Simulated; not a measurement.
## GeSe (puckered): band gap by G0W0 on PBE

Aim: the quasiparticle gap of GeSe (puckered), starting from PBE.

Program: an electronic-structure code. Level of theory: PBE, then G0W0 on it, plane waves, PAW. Results are calculated unless marked as measured.

Most raw output is cut from this account.

## 1. The structure

The cell holds 4 atoms: 2 Ge and 2 Se. Cell: a = 4.390 Å, b = 3.830 Å, c = 32.800 Å, α = 90.0°, β = 90.0°, γ = 90.0°. Vacuum lies along c.

The start is a generated structure, not a measured one. The default PAW set here is soft_2. Its files were made with PBE. The Coulomb interaction is cut off across the vacuum.

## 2. Relaxation

The structure is relaxed first.

This step: DFT, PBE-D3(BJ), plane waves, PAW.

File input.yaml:

```yaml
crystal:
  lattice:
    - [4.39, 0.0, 0.0]
    - [0.0, 3.83, 0.0]
    - [0.0, 0.0, 32.8]
  atoms:
    - { symbol: Ge, position: [0.11, 0.25, 0.4574064024] }
    - { symbol: Ge, position: [0.61, 0.75, 0.5425935976] }
    - { symbol: Se, position: [0.498, 0.75, 0.4659911585] }
    - { symbol: Se, position: [0.998, 0.25, 0.5340088415] }
  periodic: [true, true, false]
kpoints:
  mp_grid: { grid: [6, 6, 1] }
hamiltonian:
  xc: pbe
  dispersion: d3bj
scf:
  occupations: { method: fermi_dirac, width: 0.02 }
relax:
  f_tol: 0.01
  max_steps: 100
  cell: {}
```

The run is started by

```sh
$ dft run input.yaml --threads 3 --pin off --max-ram 92160MiB --backend cuda --events-out ev --progress --plain --runs-dir out --devices 1 --max-vram 13GiB
```

Wall time 50 s (1 × NVIDIA H100 80GB HBM3 (shared by 6 runs) with 3 threads of AMD EPYC 7R13 (Zen 3), shared host); peak memory 1.1 GiB; 1.9 min of CPU time.

Relaxation path:

```tsv
step	energy less that of the first step (eV)	largest force component (eV/Å)	volume (Å³)
1	0.0000	0.1679	551.49
2	-0.0422	0.1009	557.08
3	-0.0306	0.2305	558.59
4	-0.0567	0.0963	542.87
5	-0.0723	0.0595	550.48
6	-0.0718	0.0835	552.55
7	-0.0743	0.0848	551.93
8	-0.0759	0.0039	551.04
9*	-0.0759	0.0039	551.04
```

Relaxation steps marked * repeat the geometry before them on a plane-wave basis chosen anew for their cell, so energy and pressure can jump there. Relaxation steps 3, 6 were tried and not accepted.

Forces are held to the 4 operations that the run works with; a distortion that breaks them can't arise in this run.

```tsv
cell as run	before	after	change
a (Å)	4.390	4.248	-3.2 %
b (Å)	3.830	3.954	+3.2 %
```

The atoms that moved most (Å, along periodic axes as changes of fractional coordinates times the final cell, across vacuum about the mean position):

```tsv
atom	dx	dy	dz	length
Ge2	-0.060	0.000	-0.185	0.195
Ge1	-0.060	0.000	0.185	0.195
Se4	0.060	0.000	0.183	0.193
Se3	0.060	0.000	-0.183	0.193
```

Final coordinates:

```cif
data_structure
_symmetry_space_group_name_H-M 'P 1'
_symmetry_Int_Tables_number 1
_cell_length_a 4.2485
_cell_length_b 3.9544
_cell_length_c 32.8000
_cell_angle_alpha 90.000
_cell_angle_beta 90.000
_cell_angle_gamma 90.000
_cell_volume 551.04
loop_
_atom_site_label
_atom_site_type_symbol
_atom_site_fract_x
_atom_site_fract_y
_atom_site_fract_z
_atom_site_occupancy
Ge1 Ge 0.09590 0.25000 0.46305 1
Ge2 Ge 0.59590 0.75000 0.53695 1
Se3 Se 0.51210 0.75000 0.46041 1
Se4 Se 0.01210 0.25000 0.53959 1
```

The program's warnings for this run: band table not solved further.

## 3. Bands along the symmetry lines

Levels along a band path and on the mesh show where this functional puts the band edges.

This step: DFT, PBE, plane waves, PAW.

The cell differs from the one that the last finished run ended in (c 32.800 → 28.400 Å).

File input.yaml:

```yaml
crystal:
  lattice:
    - [4.2484537565, 0.0, 0.0]
    - [0.0, 3.9543661271, 0.0]
    - [0.0, 0.0, 28.4]
  atoms:
    - { symbol: Ge, position: [0.0958981502, 0.25, 0.4573275073] }
    - { symbol: Ge, position: [0.5958981502, 0.75, 0.5426724927] }
    - { symbol: Se, position: [0.5121018498, 0.75, 0.4542737325] }
    - { symbol: Se, position: [1.0121018498, 0.25, 0.5457262675] }
  periodic: [true, true, false]
kpoints:
  mp_grid: { grid: [4, 6, 1] }
  band_path:
    path: [[0, 0, 0], [0.5, 0, 0], [0.5, 0.5, 0], [0, 0.5, 0], [0, 0, 0]]
    npoints: 10
hamiltonian:
  xc: pbe
scf:
  occupations: { method: fermi_dirac, width: 0.02 }
  n_extra_bands: 5
output:
  eigenvalues: true
  forces: true
  stress: true
  write_density: true
  write_potential: true
  elf: true
  volumetric_format: npy
```

Run time: 8.7 s. Hardware: 1 × NVIDIA H100 80GB HBM3 (shared by 6 runs) with 3 threads; peak memory 1.1 GiB.

This step gave:

```yaml
filled_bands: 30
gap: 1.113 eV
valence_top_at: k = (0.400, 0.000, 0.000)
conduction_bottom_at: k = (0.000, 0.400, 0.000)
least_direct_gap: 1.129 eV
cell_height: 28.4 Å
thickness_between_outer_atoms: 2.597 Å
ionisation_potential_top_face: 4.474 eV
electron_affinity_top_face: 3.361 eV
```

Over mesh and path the gap is 1.113 eV, from k = (0.400, 0.000, 0.000) to k = (0.000, 0.400, 0.000). The least direct gap found is 1.129 eV, at k = (0.400, 0.000, 0.000). On the 4×6×1 mesh alone the same run gives 1.831 eV, so that mesh misses an edge of PBE: 1.831 − 1.113 = +0.718 eV. The program's warnings for this run: xc potential rough in thin density.

Electronic bands along the path, in eV, zero at the top of the highest nominally filled band:

```tsv
point	band 27	band 28	band 29	band 30	band 31	band 32	band 33	band 34
Γ	-3.29	-1.93	-1.90	-0.81	1.54	2.77	3.46	4.04
halfway	-2.65	-1.74	-1.20	-0.73	1.74	2.07	2.73	3.03
X	-2.01	-2.01	-0.47	-0.47	1.56	1.56	2.22	2.22
halfway	-2.84	-2.84	-1.52	-1.52	2.87	2.87	3.51	3.51
S	-3.79	-3.79	-1.90	-1.90	3.13	3.13	5.04	5.04
halfway	-2.99	-2.99	-1.68	-1.68	2.72	2.72	3.32	3.32
Y	-2.20	-2.20	-0.87	-0.87	1.40	1.40	1.81	1.81
halfway	-2.84	-1.97	-1.04	-0.98	1.70	2.02	2.58	3.30
Γ	-3.29	-1.93	-1.90	-0.81	1.54	2.77	3.46	4.04
```

Electrostatic potential energy in the ca plane at fractional y = 0.250, with atoms of Ge and Se within 0.2 Å of it. With pseudopotentials it is smooth inside the atoms' cores, unlike the true potential.

Ten even steps from '0' (-26 eV) to '9' (0 eV), each cell a mean:
```
99999999999999999998620037712431699999999999
99999999999999999999876678861014899999999999
99999999999999999999998899987678999999999999
99999999999999999999999999999999999999999999
99999999999999999999999999999999999999999999
99999999999999999999999999999999999999999999
99999999999999999999887789999999999999999999
99999999999999999998741257888788999999999999
99999999999999999997300005763125899999999999
99999999999999999997100003621321699999999999
99999999999999999997200004613551599999999999
```
Columns run along c (16.0 Å, from fractional 0.17 to 0.74 of the cell; values clipped at the 3rd and 97th percentile), rows up along a (4.2 Å). Atoms in or near the plane, at fractional coordinates: Ge at (0.46, 0.10), Se at (0.55, 0.01).

Valence density in the ca plane at fractional y = 0.250, with atoms of Ge and Se within 0.2 Å of it. It is the smooth field of the valence electrons, not physical close to the nuclei.

Ten steps, logarithmic in the rise over the least value, from '0' (0 e/Å³) to '9' (39 e/Å³), each cell a mean:
```
00000000000000000000123211125763100000000000
00000000000000000000011100012331100000000000
00000000000000000000000000001110000000000000
00000000000000000000000000000000000000000000
00000000000000000000000000000000000000000000
00000000000000000000000000000000000000000000
00000000000000000000000000000000000000000000
00000000000000000000011110001110000000000000
00000000000000000000136521112221000000000000
00000000000000000000269841124663100000000000
00000000000000000000248731137984100000000000
```
Columns run along c (16.0 Å, from fractional 0.17 to 0.74 of the cell), rows up along a (4.2 Å). Atoms in or near the plane, at fractional coordinates: Ge at (0.46, 0.10), Se at (0.55, 0.01).

## 4. One-shot GW

G0W0 replaces the xc potential by a self-energy built once from the orbitals of the start. Levels are corrected in the window of bands that the input names, at points of the mesh.

This step: G0W0 on PBE, plane waves, PAW.

input.yaml, the sections that differ from step 3:

```yaml
kpoints:
  mp_grid: { grid: [6, 6, 1] }
scf:
  occupations: { method: fixed }
  convergence: { dr2_threshold: 1.0e-10 }
gw:
  n_empty_bands: 925
  ecut_chi: 90.0
  qp_bands: [v2, c2]
  qp_kpoints: band_edges
  screening: { model: contour_deformation }
# crystal, hamiltonian: as in step 3
# output: removed
```

Run time: 3.2 min. Hardware: 1 × NVIDIA H100 80GB HBM3 (shared by 6 runs) with 3 threads; peak memory 5.7 GiB.

Numbers from this step:

```
bands summed                                    : 955
plane waves in the screening matrix             : 919
q-points in the mesh                            : 36
G0W0 gap over the corrected points              : 2.197 eV
k of the valence top                            : 0.3333, 0, 0
k of the conduction bottom                      : 0, 0.3333, 0
starting gap on the mesh                        : 1.552 eV
Z at the valence top                            : 0.7222
Z at the conduction bottom                      : 0.7335
least direct G0W0 gap over the corrected points : 2.203 eV
```

Over 10 of 16 irreducible mesh points the G0W0 gap is 2.197 eV, from k = (0.333, 0.000, 0.000) to k = (0.000, 0.333, 0.000). The PBE gap of this run on the mesh is 1.552 eV. The two states that bound the G0W0 gap lie that far apart at the start, so the correction of the gap is 2.197 − 1.552 = +0.645 eV. The start of this run differs from the step before in mesh (4×6×1 and 6×6×1).

Labels follow the order of the start: v1 is the top filled band, c1 the lowest empty one; levels that stay degenerate share a row, the window can cut a multiplet, doubted levels are not marked in this list, bands outside the window were not corrected, and the list may be a part of the corrected levels. The levels before and after the correction (eV, zero at the valence-band top of each column):

```tsv
	conduction bottom	valence top
Kohn-Sham	1.55	0.00
G0W0	2.20	0.00
```

```tsv
	level	occupation	energy (eV)
Kohn-Sham	(0 0.333 0) v2	2	-1.008
Kohn-Sham	(0 0.333 0) v1	2	-0.460
Kohn-Sham	(0 0.333 0) c1	0	1.552
Kohn-Sham	(0 0.333 0) c2	0	2.102
Kohn-Sham	(0.333 0 0) v2	2	-1.099
Kohn-Sham	(0.333 0 0) v1	2	0.000
Kohn-Sham	(0.333 0 0) c1	0	1.590
Kohn-Sham	(0.333 0 0) c2	0	2.174
G0W0	(0 0.333 0) v2	2	-1.171
G0W0	(0 0.333 0) v1	2	-0.565
G0W0	(0 0.333 0) c1	0	2.197
G0W0	(0 0.333 0) c2	0	2.767
G0W0	(0.333 0 0) v2	2	-1.210
G0W0	(0.333 0 0) v1	2	0.000
G0W0	(0.333 0 0) c1	0	2.203
G0W0	(0.333 0 0) c2	0	2.807
```

The parts of the quasiparticle energy for the two states that bound the G0W0 gap, in eV on the run's own scale (QP = start + Σx + Σc − Vxc, with Σc at the quasiparticle energy):

```tsv
edge	k	band	start	Σx	Σc	Vxc	Z	QP
valence top	(0.333, 0.000, 0.000)	30	−4.665	−15.886	0.476	−15.026	0.722	−5.049
conduction bottom	(0.000, 0.333, 0.000)	31	−3.114	−8.479	−3.349	−12.090	0.734	−2.852
```

## 5. Spin-orbit coupling

This run has two-component orbitals with spin-orbit coupling.

This step: DFT, PBE with spin-orbit coupling, plane waves, PAW.

input.yaml, the sections that differ from step 4:

```yaml
kpoints:
  mp_grid: { grid: [4, 6, 1] }
  band_path:
    path:
      - [0.0, 0.0, 0.0]
      - [0.5, 0.0, 0.0]
      - [0.5, 0.5, 0.0]
      - [0.0, 0.5, 0.0]
      - [0.4, 0.0, 0.0]
      - [0.0, 0.4, 0.0]
    npoints: 1
scf:
  occupations: { method: fermi_dirac, width: 0.02 }
  n_extra_bands: 10
magnetization:
  noncollinear: true
  spin_orbit: true
output:
  eigenvalues: true
  forces: true
  stress: true
# crystal, hamiltonian: as in step 4
# gw: removed
```

Run time: 9.6 s. Hardware: 1 × NVIDIA H100 80GB HBM3 (shared by 6 runs) with 3 threads; peak memory 1.2 GiB.

Numbers from this step:

- gap: 1.085 eV
- valence top at: k = (0.400, 0.000, 0.000)
- conduction bottom at: k = (0.000, 0.400, 0.000)
- least direct gap: 1.118 eV
- cell height: 28.4 Å
- thickness between outer atoms: 2.597 Å
- ionisation potential (top face): 4.468 eV
- electron affinity (top face): 3.383 eV

Over mesh and listed points the gap is 1.085 eV, from k = (0.400, 0.000, 0.000) to k = (0.000, 0.400, 0.000). The least direct gap found is 1.118 eV, at k = (0.400, 0.000, 0.000). On the 4×6×1 mesh alone the same run gives 1.813 eV, so that mesh misses an edge of PBE+SOC: 1.813 − 1.085 = +0.728 eV. PBE+SOC against PBE: 1.085 − 1.113 = −0.028 eV, with the same mesh, set of files (read in its fully relativistic form for the spin-orbit run) and cutoff, and both edges at the same k points. The spin-orbit run sees mesh and listed points alone, so its gap is an upper bound: the coupling can move an edge off these points, the more so as this crystal has no centre of inversion, and the change over the zone, its sign included where it is small, is not known.

## 6. Side by side

Each gap is the least one over the points named; times are wall times on shared hosts, not benchmarks. A G0W0 time includes the run's own self-consistent start. Runs with listed points see these and the mesh alone, so an edge that moves elsewhere is missed. Rows marked * are further runs, not shown as steps, whose inputs differ from the G0W0 step on the same start in the columns given; solver thresholds can differ too.

```tsv
level	mesh	files, cutoff	bands summed, screening	points	gap (eV)	valence top	conduction bottom	least direct gap (eV)	time
PBE	4×6×1	soft_2 PAW, 420 eV	-	mesh and path	1.113	(0.400, 0.000, 0.000)	(0.000, 0.400, 0.000)	1.129	8.7 s
PBE+SOC	4×6×1	soft_2 PAW, 420 eV	-	mesh and listed points	1.085	(0.400, 0.000, 0.000)	(0.000, 0.400, 0.000)	1.118	9.6 s
G0W0@PBE*	6×6×1	soft_2 PAW, 420 eV	413, 50 eV	10 of 16 irreducible mesh points	2.085	(0.333, 0.000, 0.000)	(0.000, 0.333, 0.000)	2.116	56 s
G0W0@PBE	6×6×1	soft_2 PAW, 420 eV	955, 90 eV	10 of 16 irreducible mesh points	2.197	(0.333, 0.000, 0.000)	(0.000, 0.333, 0.000)	2.203	3.2 min
```

## 7. Results

| Property | Result |
| --- | --- |
| PBE gap over mesh and path | 1.113 eV, from k = (0.400, 0.000, 0.000) to k = (0.000, 0.400, 0.000) |
| G0W0@PBE gap over 10 of 16 irreducible mesh points | 2.197 eV, from k = (0.333, 0.000, 0.000) to k = (0.000, 0.333, 0.000) |
| PBE+SOC gap over mesh and listed points | 1.085 eV |
| GW settings | 6×6×1 mesh, 925 empty bands, screening to 90 eV |
| known limits | finite bands, screening cutoff and k mesh; no spin-orbit coupling in G0W0 |

Over 10 of 16 irreducible mesh points the G0W0 gap is 2.197 eV, from k = (0.333, 0.000, 0.000) to k = (0.000, 0.333, 0.000). The PBE gap of this run on the mesh is 1.552 eV. The two states that bound the G0W0 gap lie that far apart at the start, so the correction of the gap is 2.197 − 1.552 = +0.645 eV. The valence state moves by −5.049 − (−4.665) = −0.384 eV and the conduction state by −2.852 − (−3.114) = +0.262 eV, on the run's own scale; with 413 bands the edge states move by −0.083 and +0.450 eV, so the split between the edges depends on the bands and cutoff. Over mesh and path, PBE puts the valence top at k = (0.400, 0.000, 0.000) and conduction bottom at k = (0.000, 0.400, 0.000), where no G0W0 correction was computed. The G0W0 gap over the whole zone is therefore not known from this run; at its settings it can only be equal to or under the 2.197 eV found, and no correction is carried over from another point. For the start itself the gap is 1.113 eV over mesh and path and 1.552 eV on the mesh of the G0W0 run, in runs that differ in mesh (4×6×1 and 6×6×1). From 413 bands and 50 eV to 955 bands and 90 eV the gap moves by 2.197 − 2.085 = +0.112 eV; bands and screening cutoff rise together, so their parts are not told apart. Two runs can't test a law of convergence, so the limit is not known. PBE+SOC against PBE: 1.085 − 1.113 = −0.028 eV, with the same mesh, set of files (read in its fully relativistic form for the spin-orbit run) and cutoff, and both edges at the same k points. The spin-orbit run sees mesh and listed points alone, so its gap is an upper bound: the coupling can move an edge off these points, the more so as this crystal has no centre of inversion, and the change over the zone, its sign included where it is small, is not known. What spin-orbit coupling does to the G0W0 levels was not computed, so no sum with the G0W0 gap is formed. The G0W0 runs are scalar-relativistic. No pair of G0W0 runs that differ in the mesh alone is shown (6×6×1 is a supercell whose nearest images lie 24 Å apart), so the error from the mesh is not known here. G0W0 is shown with one set of atomic data (soft_2 PAW), so the error from the files is not known here.

[Paths, hosts, dates, memory and timing lines, banners, echoed tables and standing remarks are left out of the program output.]

[Logs are printed without paths, hosts, clocks, repeated set-up lines and the standing remarks that a program may print on its own settings, such as how far it seeks lower states.]

[Runs of the session that timed out or met a known fault of the program may be left out.]

[Cells called generated may have been cut or substituted from an entry of the Crystallography Open Database or the Materials Project.]

[Hosts, paths, dates, database ids (printed as entryN), source tags and the programs' standing remarks are cut or masked in the printed files.]
